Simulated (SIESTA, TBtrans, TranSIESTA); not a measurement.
# 2 layers of 2H-WS2 between Hf(111) leads, the lead typed as fcc: electron transport, part 2 of 4

Which level of theory is enough for the transmission of 2 layers of 2H-WS2 between Hf(111) leads, the lead typed as fcc? The current runs along the third cell vector; the first and last atoms are layers of the leads.

SIESTA 5.4.2, TranSIESTA 5.4.2 and TBtrans 5.4.2; PBE, numerical atomic orbitals (DZP), PseudoDojo norm-conserving files converted to PSML; other levels are named step by step (the session's first sound run).

So far. Step 2 (Bulk run of the lead): SIESTA lists orbital radii in bohr. The longest on the lead's atoms, 7.14 bohr, is 3.78 Å, so two such orbitals overlap up to 7.55 Å; the nearest atoms of layers two apart are 10.51 Å apart. The projectors of the pseudopotentials let the Hamiltonian reach a little farther than the overlap. Step 3 (Self-consistent junction, 0 V, case PBE, DZP): The open region is not held to a fixed charge; it ends 0.0015 electron over neutrality, which is small.

### Step 4. T(E) at 0 V, case PBE, DZP

This step: PBE, numerical atomic orbitals (DZP), PseudoDojo norm-conserving files converted to PSML; open system by non-equilibrium Green functions (TBtrans 5.4.2).

With the Hamiltonian fixed, the transmission follows on an energy grid along the real axis; no further self-consistency is needed.

TBT.fdf

```
TS.Voltage 0 eV
%block TBT.k
  16 0 0 0.0
  0 16 0 0.0
  0 0 1 0.0
%endblock TBT.k
%block TBT.Contour.line
  from -1.02 eV to 1.02 eV
  delta 0.04 eV
  method mid-rule
%endblock TBT.Contour.line
TBT.T.Bulk true
TBT.DOS.Gf true
TBT.T.Eig 0
TBT.Elecs.Eta 0.0001 eV
%include DEV.fdf
```

The run is started by

```sh
> OMP_NUM_THREADS=1 mpirun -n 4 tbtrans TBT.fdf > dzp.tbt0.out
```

Output:

```text
[set-up: chosen lines alone; mixer, timer, moment and ruler lines and repeats of a warning are left out throughout]
                           *  WELCOME TO TBtrans  *
reinit: Reading from file TBT.fdf
reinit: System Label: DEV
tbt: Number of transport k-points = 130
tbt: Electronic temperature (reference)             =  300.0000 K
tbt: No applied bias
tbt:           >> Electrodes <<
tbt: >> Left
tbt:   Chemical shift                               =    0.000000 eV
tbt:   Electronic temperature                       =  300.000000 K
tbt:   Electrode self-energy imaginary Eta          =  0.1000E-03 eV
tbt: >> Right
tbt:   Chemical shift                               =    0.000000 eV
tbt:   Electronic temperature                       =  300.000000 K
tbt:   Electrode self-energy imaginary Eta          =  0.1000E-03 eV
ts:              >> TBtrans contour <<
 Left principal cell is perfect!
 Right principal cell is perfect!
Region (13): [A]-device
  [ 4 -- 16 ]
  [ 1 -- 3 ]
  [ 4 -- 5 ]
  [ 17 -- 19 ]
  [ 15 -- 16 ]
Region (6): [TRI] device region
tbt: [memory] sum of electrode and sparse: 10.149 MB
tbt: Estimated file size of DEV.TBT.nc: 8.608 MB
[...]
Currents (ensure entire Fermi function window):
Left -> Right, V [V] / I [A]:  0.00000     V /  0.00000     A
Left -> Right, V [V] / P [W]:  0.00000     V /  0.00000     W
```

It took 49 s on 4 MPI ranks of Arm Neoverse V1, shared host; peak memory 0.2 GiB.

This step gave:

- transmission at the Fermi level: 0.1857
- open channels of the lead: 1.425
- conductance: 0.1892 G₀
- conductance per area: 1.69e14 S/m²

One spin. The transmission by energy, zero at the Fermi level:

```tsv
energy (eV)	transmission
-1.000	0.00125
-0.920	0.00152
-0.880	0.00172
-0.800	0.00255
-0.720	0.00200
-0.640	0.00324
-0.600	0.00414
-0.520	0.00710
-0.440	0.0122
-0.360	0.0274
-0.320	0.0482
-0.240	0.126
-0.160	0.137
-0.120	0.171
-0.040	0.254
0.000	0.186
0.040	0.160
0.120	0.150
0.160	0.147
0.240	0.123
0.320	0.0563
0.360	0.0570
0.440	0.124
0.520	0.108
0.600	0.0843
0.640	0.0518
0.720	0.0818
0.800	0.123
0.880	0.0926
0.920	0.0840
1.000	0.0673
```

At the mean Fermi level; k in fractions of b1, b2. Transmission by k, the first 40 of 130 rows:

```tsv
k1	k2	weight	t
-0.4375	-6.33e-17	0.007812	1.50e-5
-0.375	-4.95e-17	0.007812	0.001227
-0.3125	-1.80e-17	0.007812	0.1887
-0.25	-2.71e-17	0.007812	0.2338
-0.1875	-2.47e-17	0.007812	0.09938
-0.125	-1.36e-17	0.007812	0.001658
-0.0625	-6.78e-18	0.007812	1.14e-4
0	0	0.003906	1.49e-4
0.5	5.42e-17	0.003906	1.59e-7
-0.4375	0.0625	0.007812	1.15e-5
-0.375	0.0625	0.007812	6.05e-4
-0.3125	0.0625	0.007812	0.4629
-0.25	0.0625	0.007812	0.194
-0.1875	0.0625	0.007812	0.0592
-0.125	0.0625	0.007812	0.903
-0.0625	0.0625	0.007812	2.13e-4
0	0.0625	0.007812	1.14e-4
0.0625	0.0625	0.007812	1.14e-4
0.125	0.0625	0.007812	2.13e-4
0.1875	0.0625	0.007812	0.903
0.25	0.0625	0.007812	0.05919
0.3125	0.0625	0.007812	0.194
0.375	0.0625	0.007812	0.4627
0.4375	0.0625	0.007812	6.06e-4
0.5	0.0625	0.007812	1.15e-5
-0.4375	0.125	0.007812	0.003394
-0.375	0.125	0.007812	0.03822
-0.3125	0.125	0.007812	0.2254
-0.25	0.125	0.007812	0.3263
-0.1875	0.125	0.007812	0.5319
-0.125	0.125	0.007812	0.003245
-0.0625	0.125	0.007812	0.9032
0	0.125	0.007812	0.001658
0.0625	0.125	0.007812	2.13e-4
0.125	0.125	0.007812	0.001658
0.1875	0.125	0.007812	0.9028
0.25	0.125	0.007812	0.003246
0.3125	0.125	0.007812	0.5319
0.375	0.125	0.007812	0.3263
0.4375	0.125	0.007812	0.2254
```

Mulliken DOS an atom, one spin over height of the atomic layer and energy from the Fermi level.

Values in states/eV, 22 rows by 13 columns, each cell a mean:
```
0.52 0.54 0.34 0.10 0.36 0.08 0.08 0.36 0.10 0.34 0.54 0.53 0.54
0.51 0.61 0.38 0.12 0.35 0.07 0.07 0.35 0.12 0.38 0.61 0.52 0.57
0.49 0.65 0.57 0.15 0.43 0.09 0.09 0.43 0.15 0.57 0.65 0.50 0.54
0.44 0.50 0.43 0.14 0.37 0.08 0.08 0.37 0.14 0.43 0.50 0.44 0.43
0.59 0.55 0.78 0.40 0.77 0.14 0.14 0.77 0.40 0.78 0.55 0.60 0.60
0.58 0.62 0.77 0.44 0.88 0.15 0.15 0.88 0.44 0.77 0.62 0.61 0.64
0.64 0.70 0.80 0.27 0.60 0.11 0.11 0.60 0.27 0.80 0.70 0.67 0.70
0.74 0.72 0.90 0.23 0.53 0.08 0.08 0.53 0.23 0.90 0.72 0.78 0.81
0.66 0.74 1.03 0.21 0.45 0.08 0.08 0.45 0.21 1.03 0.74 0.69 0.73
0.53 0.64 0.93 0.18 0.37 0.07 0.07 0.37 0.18 0.94 0.64 0.56 0.63
0.61 0.64 0.94 0.17 0.39 0.08 0.08 0.39 0.17 0.94 0.64 0.65 0.65
0.70 0.63 1.04 0.21 0.46 0.09 0.09 0.46 0.21 1.04 0.63 0.75 0.79
0.64 0.49 0.76 0.12 0.28 0.06 0.06 0.28 0.12 0.76 0.49 0.69 0.66
0.77 0.66 0.96 0.15 0.37 0.08 0.08 0.37 0.15 0.96 0.66 0.82 0.69
0.67 0.61 0.76 0.13 0.31 0.07 0.07 0.31 0.13 0.76 0.61 0.72 0.63
0.75 0.55 0.48 0.04 0.10 0.02 0.02 0.10 0.04 0.48 0.55 0.82 0.70
0.63 0.59 0.45 0.03 0.07 0.01 0.01 0.07 0.03 0.45 0.58 0.68 0.51
0.49 0.52 0.41 0.02 0.05 0.01 0.01 0.05 0.02 0.41 0.52 0.53 0.38
0.50 0.57 0.49 0.02 0.05 0.01 0.01 0.05 0.02 0.49 0.57 0.55 0.49
0.45 0.52 0.53 0.02 0.04 0.01 0.01 0.04 0.02 0.54 0.52 0.50 0.48
0.43 0.73 0.63 0.03 0.09 0.02 0.02 0.09 0.03 0.63 0.73 0.49 0.49
0.52 0.62 0.58 0.02 0.06 0.01 0.01 0.06 0.02 0.58 0.61 0.58 0.59
```
Columns: height of the atomic layer (Å) from 9.05 to 35.9 (not evenly spaced); rows upwards: energy from the Fermi level (eV) from -1 to 1.

One spin. Open channels of the lead against energy, zero at the Fermi level:

```tsv
energy (eV)	open channels of the lead
-1.000	1.07
-0.920	1.11
-0.800	0.948
-0.720	1.04
-0.600	0.855
-0.520	0.855
-0.440	1.14
-0.320	1.18
-0.240	1.30
-0.160	1.23
-0.040	1.47
0.000	1.42
0.040	1.42
0.160	1.33
0.240	1.44
0.320	1.49
0.440	1.38
0.520	1.38
0.600	1.34
0.720	1.13
0.800	1.20
0.920	1.10
1.000	0.987
```

One spin; device region. Table of density of states, device by energy, zero at the Fermi level; read off at these points:

```tsv
energy (eV)	density of states, device (states/eV)
-1.000	3.39
-0.920	7.14
-0.800	3.60
-0.720	4.04
-0.600	3.42
-0.520	4.17
-0.440	4.56
-0.320	4.30
-0.280	10.5
-0.240	5.75
-0.160	4.96
-0.040	8.08
0.000	7.18
0.040	6.44
0.160	6.22
0.240	7.57
0.320	7.35
0.440	7.77
0.520	7.55
0.560	10.4
0.600	6.54
0.720	4.10
0.800	5.70
0.920	4.70
1.000	4.10
```

The conductance is 0.189 G0. By hand: With G0 = 2e²/h = 77.48 µS, G = 0.189 × 77.48 µS = 14.7 µS, a resistance of 68.2 kΩ a cell. Per area that is a resistance of 0.00593 Ω µm², or 5.14 fΩ m² once the contact resistance of the lead's 1.424 channels (thermal mean) is taken off.

### Step 5. The junction at zero bias, case basis SZ

This step: PBE, numerical atomic orbitals (SZ), PseudoDojo norm-conserving files converted to PSML; open system by non-equilibrium Green functions (TranSIESTA 5.4.2).

Changed here: basis SZ. A smaller basis is cheaper as a rule and a larger one more complete; the conductance shows what that is worth. The electrode was run again at this level first.

DEV.fdf

```
SystemLabel DEV
NumberOfAtoms 19
NumberOfSpecies 3
%block ChemicalSpeciesLabel
  1 72 Hf
  2 16 S
  3 74 W
%endblock ChemicalSpeciesLabel
LatticeConstant 1.0 Ang
%block LatticeVectors
  3.167838 0.000000 0.000000
  1.583919 2.743429 0.000000
  0.000000 0.000000 44.918350
%endblock LatticeVectors
AtomicCoordinatesFormat Ang
%block AtomicCoordinatesAndAtomicSpecies
  0.000000 0.000000 1.293265 1
  1.583919 0.914476 3.879794 1
  3.167838 1.828952 6.466323 1
  0.000000 0.000000 9.052852 1
  1.583919 0.914476 11.639381 1
  3.167838 1.828952 14.225911 1
  0.000000 0.000000 16.525911 2
  1.583919 0.914476 18.095911 3
  0.000000 0.000000 19.665911 2
  1.583919 0.914476 22.665911 2
  0.000000 0.000000 24.235911 3
  1.583919 0.914476 25.805911 2
  3.167838 1.828952 28.105911 1
  0.000000 0.000000 30.692440 1
  1.583919 0.914476 33.278969 1
  3.167838 1.828952 35.865498 1
  0.000000 0.000000 38.452027 1
  1.583919 0.914476 41.038557 1
  3.167838 1.828952 43.625086 1
%endblock AtomicCoordinatesAndAtomicSpecies
XC.Functional GGA
XC.Authors PBE
PAO.BasisSize SZ
PAO.EnergyShift 0.01 Ry
PAO.SplitNorm 0.15
Mesh.Cutoff 300 Ry
ElectronicTemperature 300 K
Spin non-polarized
MaxSCFIterations 200
SCF.MustConverge true
SCF.DM.Tolerance 0.002
SCF.H.Tolerance 0.03 eV
TS.SCF.DM.Tolerance 0.0001
TS.SCF.H.Tolerance 2.205e-04 Ry
SCF.Mixer.Method Pulay
SCF.Mixer.Weight 0.05
SCF.Mixer.History 10
WriteMullikenPop 1
%block kgrid.MonkhorstPack
  8 0 0 0.0
  0 8 0 0.0
  0 0 2 0.0
%endblock kgrid.MonkhorstPack
%block TS.Elecs
  Left
  Right
%endblock TS.Elecs
%block TS.Elec.Left
  HS ELEC.TSHS
  DM-init bulk
  chemical-potential Left
  semi-inf-direction -A3
  electrode-position 1
  bulk true
  Eta 0.0001 eV
  Out-of-core true
  tbt.Out-of-core false
%endblock TS.Elec.Left
%block TS.Elec.Right
  HS ELEC.TSHS
  DM-init bulk
  chemical-potential Right
  semi-inf-direction +A3
  electrode-position end -1
  bulk true
  Eta 0.0001 eV
  Out-of-core true
  tbt.Out-of-core false
%endblock TS.Elec.Right
%block TS.ChemPots
  Left
  Right
%endblock TS.ChemPots
%block TS.ChemPot.Left
  mu V/2
  contour.eq
    begin
      C-Left
      T-Left
    end
%endblock TS.ChemPot.Left
%block TS.Contour.C-Left
  part circle
  from -100.0 eV + V/2 to -10 kT + V/2
  points 40
  method g-legendre
%endblock TS.Contour.C-Left
%block TS.Contour.T-Left
  part tail
  from prev to inf
  points 10
  method g-fermi
%endblock TS.Contour.T-Left
%block TS.ChemPot.Right
  mu -V/2
  contour.eq
    begin
      C-Right
      T-Right
    end
%endblock TS.ChemPot.Right
%block TS.Contour.C-Right
  part circle
  from -100.0 eV - V/2 to -10 kT - V/2
  points 40
  method g-legendre
%endblock TS.Contour.C-Right
%block TS.Contour.T-Right
  part tail
  from prev to inf
  points 10
  method g-fermi
%endblock TS.Contour.T-Right
TS.Elecs.Neglect.Principal true
TS.Contours.Eq.Pole 2.5 eV
%block TS.Contours.nEq
  neq
%endblock TS.Contours.nEq
%block TS.Contour.nEq.neq
  part line
  from -|V|/2 - 5 kT to |V|/2 + 5 kT
  delta 0.02 eV
  method mid-rule
%endblock TS.Contour.nEq.neq
Diag.ParallelOverK true
SaveElectrostaticPotential true
DM.UseSaveDM true
SolutionMethod transiesta
TS.Voltage 0 eV
TS.SCF.dQ.Converge false
TS.Contours.nEq.Eta 0.005 eV
```

The run is started by

```sh
> OMP_NUM_THREADS=1 mpirun -n 4 siesta DEV.fdf > sz.scf0.out
```

Output:

```text
[...]
initatomlists: Number of atoms, orbitals, and projectors:     19   166   552
siesta: k-grid: Number of k-points = 77
ts: Voltage                                         =    0.0000 Volts
Attempting to read DM, EDM from TSDE file... Failed...
Attempting to read DM from file... Failed...
InitMesh: MESH = 30 x 30 x 480 = 432000
[...]
iscf     Eharris(eV)        E_KS(eV)     FreeEng(eV)     dDmax    Ef(eV) dHmax(eV)
[...]
ts-scf:   14   -28142.388583   -28142.390156   -28142.390156  0.000083 -2.686023  0.017139
[...]
ts-scf:   16   -28142.390269   -28142.390419   -28142.390419  0.000031 -2.686023  0.005205
ts-q:   135.388    35.389     0.613    35.389     0.614  0.392E-02
ts-scf:   17   -28142.390376   -28142.390390   -28142.390390  0.000015 -2.686023  0.001204
[...]
SCF Convergence by DM+H criterion
max |DM_out - DM_in|         :     0.0000153751
max |H_out - H_in|      (eV) :     0.0012043737
     Q(TS) - Q(dev)          :     0.0039180302
SCF cycle converged after 17 iterations
Total charge                  [Q]  :    208.00392
Excess charge                [dQ]  :  3.91803E-03
siesta:         Total =  -25243.338444
siesta:         Fermi =      -2.686023
Job completed
```

The job ended after 49 s (4 MPI ranks; peak memory 0.83 GiB).

The open region is not held to a fixed charge; it ends 0.0039 electron over neutrality, which is small. The largest force on an atom between the electrode layers and over 3 Å from them is 2.9 eV/Å, so this geometry lies well off its minimum at this level.

### Step 6. T(E) at 0 V, case basis SZ

This step: PBE, numerical atomic orbitals (SZ), PseudoDojo norm-conserving files converted to PSML; open system by non-equilibrium Green functions (TBtrans 5.4.2).

TBT.fdf is that of step 4.

The run is started by

```sh
> OMP_NUM_THREADS=1 mpirun -n 4 tbtrans TBT.fdf > sz.tbt0.out
```

Output:

```text
[set-up: chosen lines alone; mixer, timer, moment and ruler lines and repeats of a warning are left out throughout]
                           *  WELCOME TO TBtrans  *
reinit: Reading from file TBT.fdf
reinit: System Label: DEV
tbt: Number of transport k-points = 130
tbt: Electronic temperature (reference)             =  300.0000 K
tbt: No applied bias
tbt:           >> Electrodes <<
tbt: >> Left
tbt:   Chemical shift                               =    0.000000 eV
tbt:   Electronic temperature                       =  300.000000 K
[...]
tbt:   Electronic temperature                       =  300.000000 K
tbt:   Electrode self-energy imaginary Eta          =  0.1000E-03 eV
ts:              >> TBtrans contour <<
 Left principal cell is perfect!
 Right principal cell is perfect!
Region (13): [A]-device
  [ 4 -- 16 ]
  [ 1 -- 3 ]
  [ 4 -- 5 ]
  [ 17 -- 19 ]
  [ 15 -- 16 ]
Region (6): [TRI] device region
tbt: [memory] sum of electrode and sparse: 2.546 MB
tbt: Estimated file size of DEV.TBT.nc: 4.282 MB
[...]
Currents (ensure entire Fermi function window):
Left -> Right, V [V] / I [A]:  0.00000     V /  0.00000     A
Left -> Right, V [V] / P [W]:  0.00000     V /  0.00000     W
```

Elapsed: 11 s, on 4 MPI ranks; peak memory 0.18 GiB.

One spin. Transmission against energy, zero at the Fermi level:

```tsv
energy (eV)	transmission
-1.000	0.00258
-0.960	0.00177
-0.880	9.8e-4
-0.840	0.0113
-0.800	0.00119
-0.720	0.00190
-0.680	0.00223
-0.640	0.00262
-0.560	0.00692
-0.520	0.0112
-0.440	0.0128
-0.400	0.0153
-0.360	0.0193
-0.280	0.0339
-0.240	0.0463
-0.200	0.0763
-0.120	0.144
-0.080	0.173
-0.040	0.235
0.000	0.221
0.040	0.180
0.080	0.170
0.120	0.142
0.200	0.131
0.240	0.148
0.280	0.180
0.320	0.234
0.360	0.199
0.400	0.196
0.440	0.180
0.520	0.154
0.560	0.148
0.640	0.128
0.680	0.146
0.720	0.150
0.800	0.170
0.840	0.137
0.880	0.106
0.960	0.0815
1.000	0.0771
```

The conductance is 0.203 G0, 7.5 % over that of the case PBE, DZP. Per area that is a resistance of 0.00552 Ω µm², or 4.80 fΩ m² once the contact resistance of the lead's 1.574 channels (thermal mean) is taken off.

### Step 7. Self-consistent junction, 0 V, case basis DZ

This step: PBE, numerical atomic orbitals (DZ), PseudoDojo norm-conserving files converted to PSML; open system by non-equilibrium Green functions (TranSIESTA 5.4.2).

Changed here: basis DZ. A smaller basis is cheaper as a rule and a larger one more complete; the conductance shows what that is worth. The electrode was run again at this level first.

Edit DEV.fdf of step 5 so:

```diff
@@ -38,3 +38,3 @@
 XC.Authors PBE
-PAO.BasisSize SZ
+PAO.BasisSize DZ
 PAO.EnergyShift 0.01 Ry
```

The run is started by

```sh
> OMP_NUM_THREADS=1 mpirun -n 4 siesta DEV.fdf > dz.scf0.out
```

Output:

```text
[...]
initatomlists: Number of atoms, orbitals, and projectors:     19   272   552
siesta: k-grid: Number of k-points = 77
ts: Voltage                                         =    0.0000 Volts
Attempting to read DM, EDM from TSDE file... Failed...
Attempting to read DM from file... Failed...
InitMesh: MESH = 30 x 30 x 480 = 432000
[...]
iscf     Eharris(eV)        E_KS(eV)     FreeEng(eV)     dDmax    Ef(eV) dHmax(eV)
[...]
ts-scf:   19   -28058.016798   -28058.021086   -28058.021086  0.000328 -4.176855  0.003530
[...]
ts-scf:   21   -28058.020919   -28058.020633   -28058.020633  0.000130 -4.176855  0.000493
ts-q:   135.447    35.413     0.572    35.413     0.570  0.246E-02
ts-scf:   22   -28058.021485   -28058.021041   -28058.021041  0.000026 -4.176855  0.000985
[...]
SCF Convergence by DM+H criterion
max |DM_out - DM_in|         :     0.0000259868
max |H_out - H_in|      (eV) :     0.0009845937
     Q(TS) - Q(dev)          :     0.0024602764
SCF cycle converged after 22 iterations
Total charge                  [Q]  :    208.00246
Excess charge                [dQ]  :  2.46028E-03
siesta:         Total =  -25267.862620
siesta:         Fermi =      -4.176855
Job completed
```

It took 2.3 min on 4 MPI ranks; peak memory 1 GiB.

The open region is not held to a fixed charge; it ends 0.0025 electron over neutrality, which is small. The largest force on an atom between the electrode layers and over 3 Å from them is 2.7 eV/Å, so this geometry lies well off its minimum at this level.

### Step 8. Transmission at zero bias, case basis DZ

This step: PBE, numerical atomic orbitals (DZ), PseudoDojo norm-conserving files converted to PSML; open system by non-equilibrium Green functions (TBtrans 5.4.2).

TBT.fdf is that of step 6.

The run is started by

```sh
> OMP_NUM_THREADS=1 mpirun -n 4 tbtrans TBT.fdf > dz.tbt0.out
```

Output:

```text
[set-up: chosen lines alone; mixer, timer, moment and ruler lines and repeats of a warning are left out throughout]
                           *  WELCOME TO TBtrans  *
reinit: Reading from file TBT.fdf
reinit: System Label: DEV
tbt: Number of transport k-points = 130
tbt: Electronic temperature (reference)             =  300.0000 K
tbt: No applied bias
tbt:           >> Electrodes <<
tbt: >> Left
tbt:   Chemical shift                               =    0.000000 eV
tbt:   Electronic temperature                       =  300.000000 K
[...]
tbt:   Electronic temperature                       =  300.000000 K
tbt:   Electrode self-energy imaginary Eta          =  0.1000E-03 eV
ts:              >> TBtrans contour <<
 Left principal cell is perfect!
 Right principal cell is perfect!
Region (13): [A]-device
  [ 4 -- 16 ]
  [ 1 -- 3 ]
  [ 4 -- 5 ]
  [ 17 -- 19 ]
  [ 15 -- 16 ]
Region (6): [TRI] device region
tbt: [memory] sum of electrode and sparse: 6.340 MB
tbt: Estimated file size of DEV.TBT.nc: 6.964 MB
[...]
Currents (ensure entire Fermi function window):
Left -> Right, V [V] / I [A]:  0.00000     V /  0.00000     A
Left -> Right, V [V] / P [W]:  0.00000     V /  0.00000     W
```

Elapsed: 32 s, on 4 MPI ranks; peak memory 0.19 GiB.

One spin. Transmission against energy, zero at the Fermi level:

```tsv
energy (eV)	transmission
-1.000	9.3e-4
-0.920	0.00112
-0.880	0.00340
-0.800	0.00139
-0.720	0.0245
-0.640	0.00249
-0.600	0.00262
-0.520	0.00470
-0.440	0.0116
-0.360	0.0477
-0.320	0.0680
-0.240	0.111
-0.160	0.143
-0.120	0.210
-0.080	0.264
-0.040	0.242
0.000	0.269
0.040	0.268
0.120	0.202
0.160	0.169
0.240	0.122
0.320	0.0780
0.360	0.120
0.400	0.132
0.440	0.0950
0.520	0.0541
0.600	0.0474
0.640	0.0494
0.720	0.0695
0.800	0.0878
0.840	0.104
0.880	0.100
0.920	0.0641
1.000	0.0663
```

The conductance is 0.254 G0, 35 % over that of the case PBE, DZP. Per area that is a resistance of 0.00441 Ω µm², or 3.68 fΩ m² once the contact resistance of the lead's 1.534 channels (thermal mean) is taken off.

### Step 9. Self-consistent junction, 0 V, case energy shift 0.02 Ry

This step: PBE, numerical atomic orbitals (DZP), PseudoDojo norm-conserving files converted to PSML; open system by non-equilibrium Green functions (TranSIESTA 5.4.2).

Changed here: energy shift 0.02 Ry. The energy shift sets how far the orbitals reach: a smaller one gives longer tails, which matter for tunnelling. The electrode was run again at this level first.

Edit DEV.fdf of step 7 so:

```diff
@@ -38,4 +38,4 @@
 XC.Authors PBE
-PAO.BasisSize DZ
-PAO.EnergyShift 0.01 Ry
+PAO.BasisSize DZP
+PAO.EnergyShift 0.02 Ry
 PAO.SplitNorm 0.15
```

The run is started by

```sh
> OMP_NUM_THREADS=1 mpirun -n 4 siesta DEV.fdf > short.scf0.out
```

Output:

```text
[...]
initatomlists: Number of atoms, orbitals, and projectors:     19   337   552
siesta: k-grid: Number of k-points = 77
ts: Voltage                                         =    0.0000 Volts
Attempting to read DM, EDM from TSDE file... Failed...
Attempting to read DM from file... Failed...
InitMesh: MESH = 30 x 30 x 480 = 432000
[...]
iscf     Eharris(eV)        E_KS(eV)     FreeEng(eV)     dDmax    Ef(eV) dHmax(eV)
[...]
ts-scf:   16   -28050.464427   -28050.464667   -28050.464667  0.000046 -3.485778  0.009518
[...]
ts-scf:   18   -28050.464058   -28050.464345   -28050.464345  0.000039 -3.485778  0.005945
ts-q:   135.098    35.099     0.900    35.099     0.904  0.748E-03
ts-scf:   19   -28050.465795   -28050.465063   -28050.465063  0.000029 -3.485778  0.002069
[...]
SCF Convergence by DM+H criterion
max |DM_out - DM_in|         :     0.0000293213
max |H_out - H_in|      (eV) :     0.0020687161
     Q(TS) - Q(dev)          :     0.0007481959
SCF cycle converged after 19 iterations
Total charge                  [Q]  :    208.00075
Excess charge                [dQ]  :  7.48196E-04
siesta:         Total =  -25265.044086
siesta:         Fermi =      -3.485778
Job completed
```

Run time: 3.4 min. Hardware: 4 MPI ranks; peak memory 1.1 GiB.

The open region is not held to a fixed charge; it ends 7.5e-4 electron over neutrality, which is small. The largest force on an atom between the electrode layers and over 3 Å from them is 1.7 eV/Å, so this geometry lies well off its minimum at this level.

(Continued in part 3 of 4.)

[Logs are printed without paths, hosts, clocks, repeated set-up lines and the standing remarks that a program may print on its own settings, such as how far it seeks lower states.]

[Hosts, paths, dates, database ids (printed as entryN), source tags and the programs' standing remarks are cut or masked in the printed files.]

[The hand estimate by Mott's formula is printed only where it lies within 25 % of the full integral.]
